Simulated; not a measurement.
### Quasiparticle gap of SnS (puckered monolayer (GeS type))

The cell holds 4 atoms: 2 Sn and 2 S. Cell: a = 4.320 Å, b = 4.069 Å, c = 28.900 Å, α = 90.0°, β = 90.0°, γ = 90.0°. Vacuum lies along c.

```xyz
4
Lattice="4.3205 0.0000 0.0000 0.0000 4.0692 0.0000 0.0000 0.0000 28.9000" Properties=species:S:1:pos:R:3
Sn    0.3924    0.0000   15.8776
S     2.1999    2.0346   15.5913
Sn    2.5526    2.0346   13.0224
S     0.0396    0.0000   13.3087
```

```
method                                               : G0W0 on HSE06, plane waves, PAW; PAW set soft_1 (and 1 further level or step)
program                                              : unnamed code
settings of one run                                  : cutoff 420 eV, 6×6×1 k-mesh, PAW set soft 1, empty bands 618, screening cutoff 66 eV, screening contour deformation, QP bands (v2, c2)
cost                                                 : 2 runs, 4.2 min in all on 1 × NVIDIA H100 80GB HBM3 (shared by 6 runs) with 3 threads of AMD EPYC 7R13 (Zen 3), shared host (the runs of this entry)
notes                                                : In doubt: masses and optical values from hybrid runs of this build are listed as unsure (in some of the runs), which bears on the screening that GW takes from such a start. Values taken over the cell’s volume include its vacuum. The structure was relaxed with PBE. Limits: coarse mesh for a sheet; no spin-orbit coupling. The differences hold parts that these runs do not separate: finite bands, cutoffs and mesh, points of the zone that were not corrected, the start of G0W0, spin-orbit coupling missing from it, static nuclei, no electron-hole attraction, a cell that is not a measured one, and what each experiment reads as the gap. How much each gives is not known from the steps shown.
HSE06 gap over mesh and listed points                : 2.060 eV, from k = (0.400, 0.000, 0.000) to k = (0.000, 0.400, 0.000)
G0W0@HSE06 gap over 11 of 16 irreducible mesh points : 2.997 eV, from k = (0.333, 0.000, 0.000) to k = Γ
GW settings                                          : 6×6×1 mesh, 618 empty bands, screening to 66 eV, PAW set soft_1 files
known limits                                         : finite bands, screening cutoff and k mesh; no spin-orbit coupling in G0W0
```

Over 11 of 16 irreducible mesh points the G0W0 gap is 2.997 eV, from k = (0.333, 0.000, 0.000) to k = Γ. The HSE06 gap of this run on the mesh is 2.457 eV. Other states bound it: the two that bound the G0W0 gap lie 2.461 eV apart in HSE06, so state for state the correction is 2.997 − 2.461 = +0.536 eV, while gap against gap it is 2.997 − 2.457 = +0.540 eV. The valence state moves by −5.378 − (−5.168) = −0.210 eV and the conduction state by −2.381 − (−2.707) = +0.326 eV, on the run's own scale; how far single levels stand from their limit in bands is not shown.

[Paths, hosts, dates, memory and timing lines, banners, echoed tables and standing remarks are left out of the program output.]

[Logs are printed without paths, hosts, clocks, repeated set-up lines and the standing remarks that a program may print on its own settings, such as how far it seeks lower states.]

[Runs of the session that timed out or met a known fault of the program may be left out.]

[Cells called generated may have been cut or substituted from an entry of the Crystallography Open Database or the Materials Project.]

[Hosts, paths, dates, database ids (printed as entryN), source tags and the programs' standing remarks are cut or masked in the printed files.]
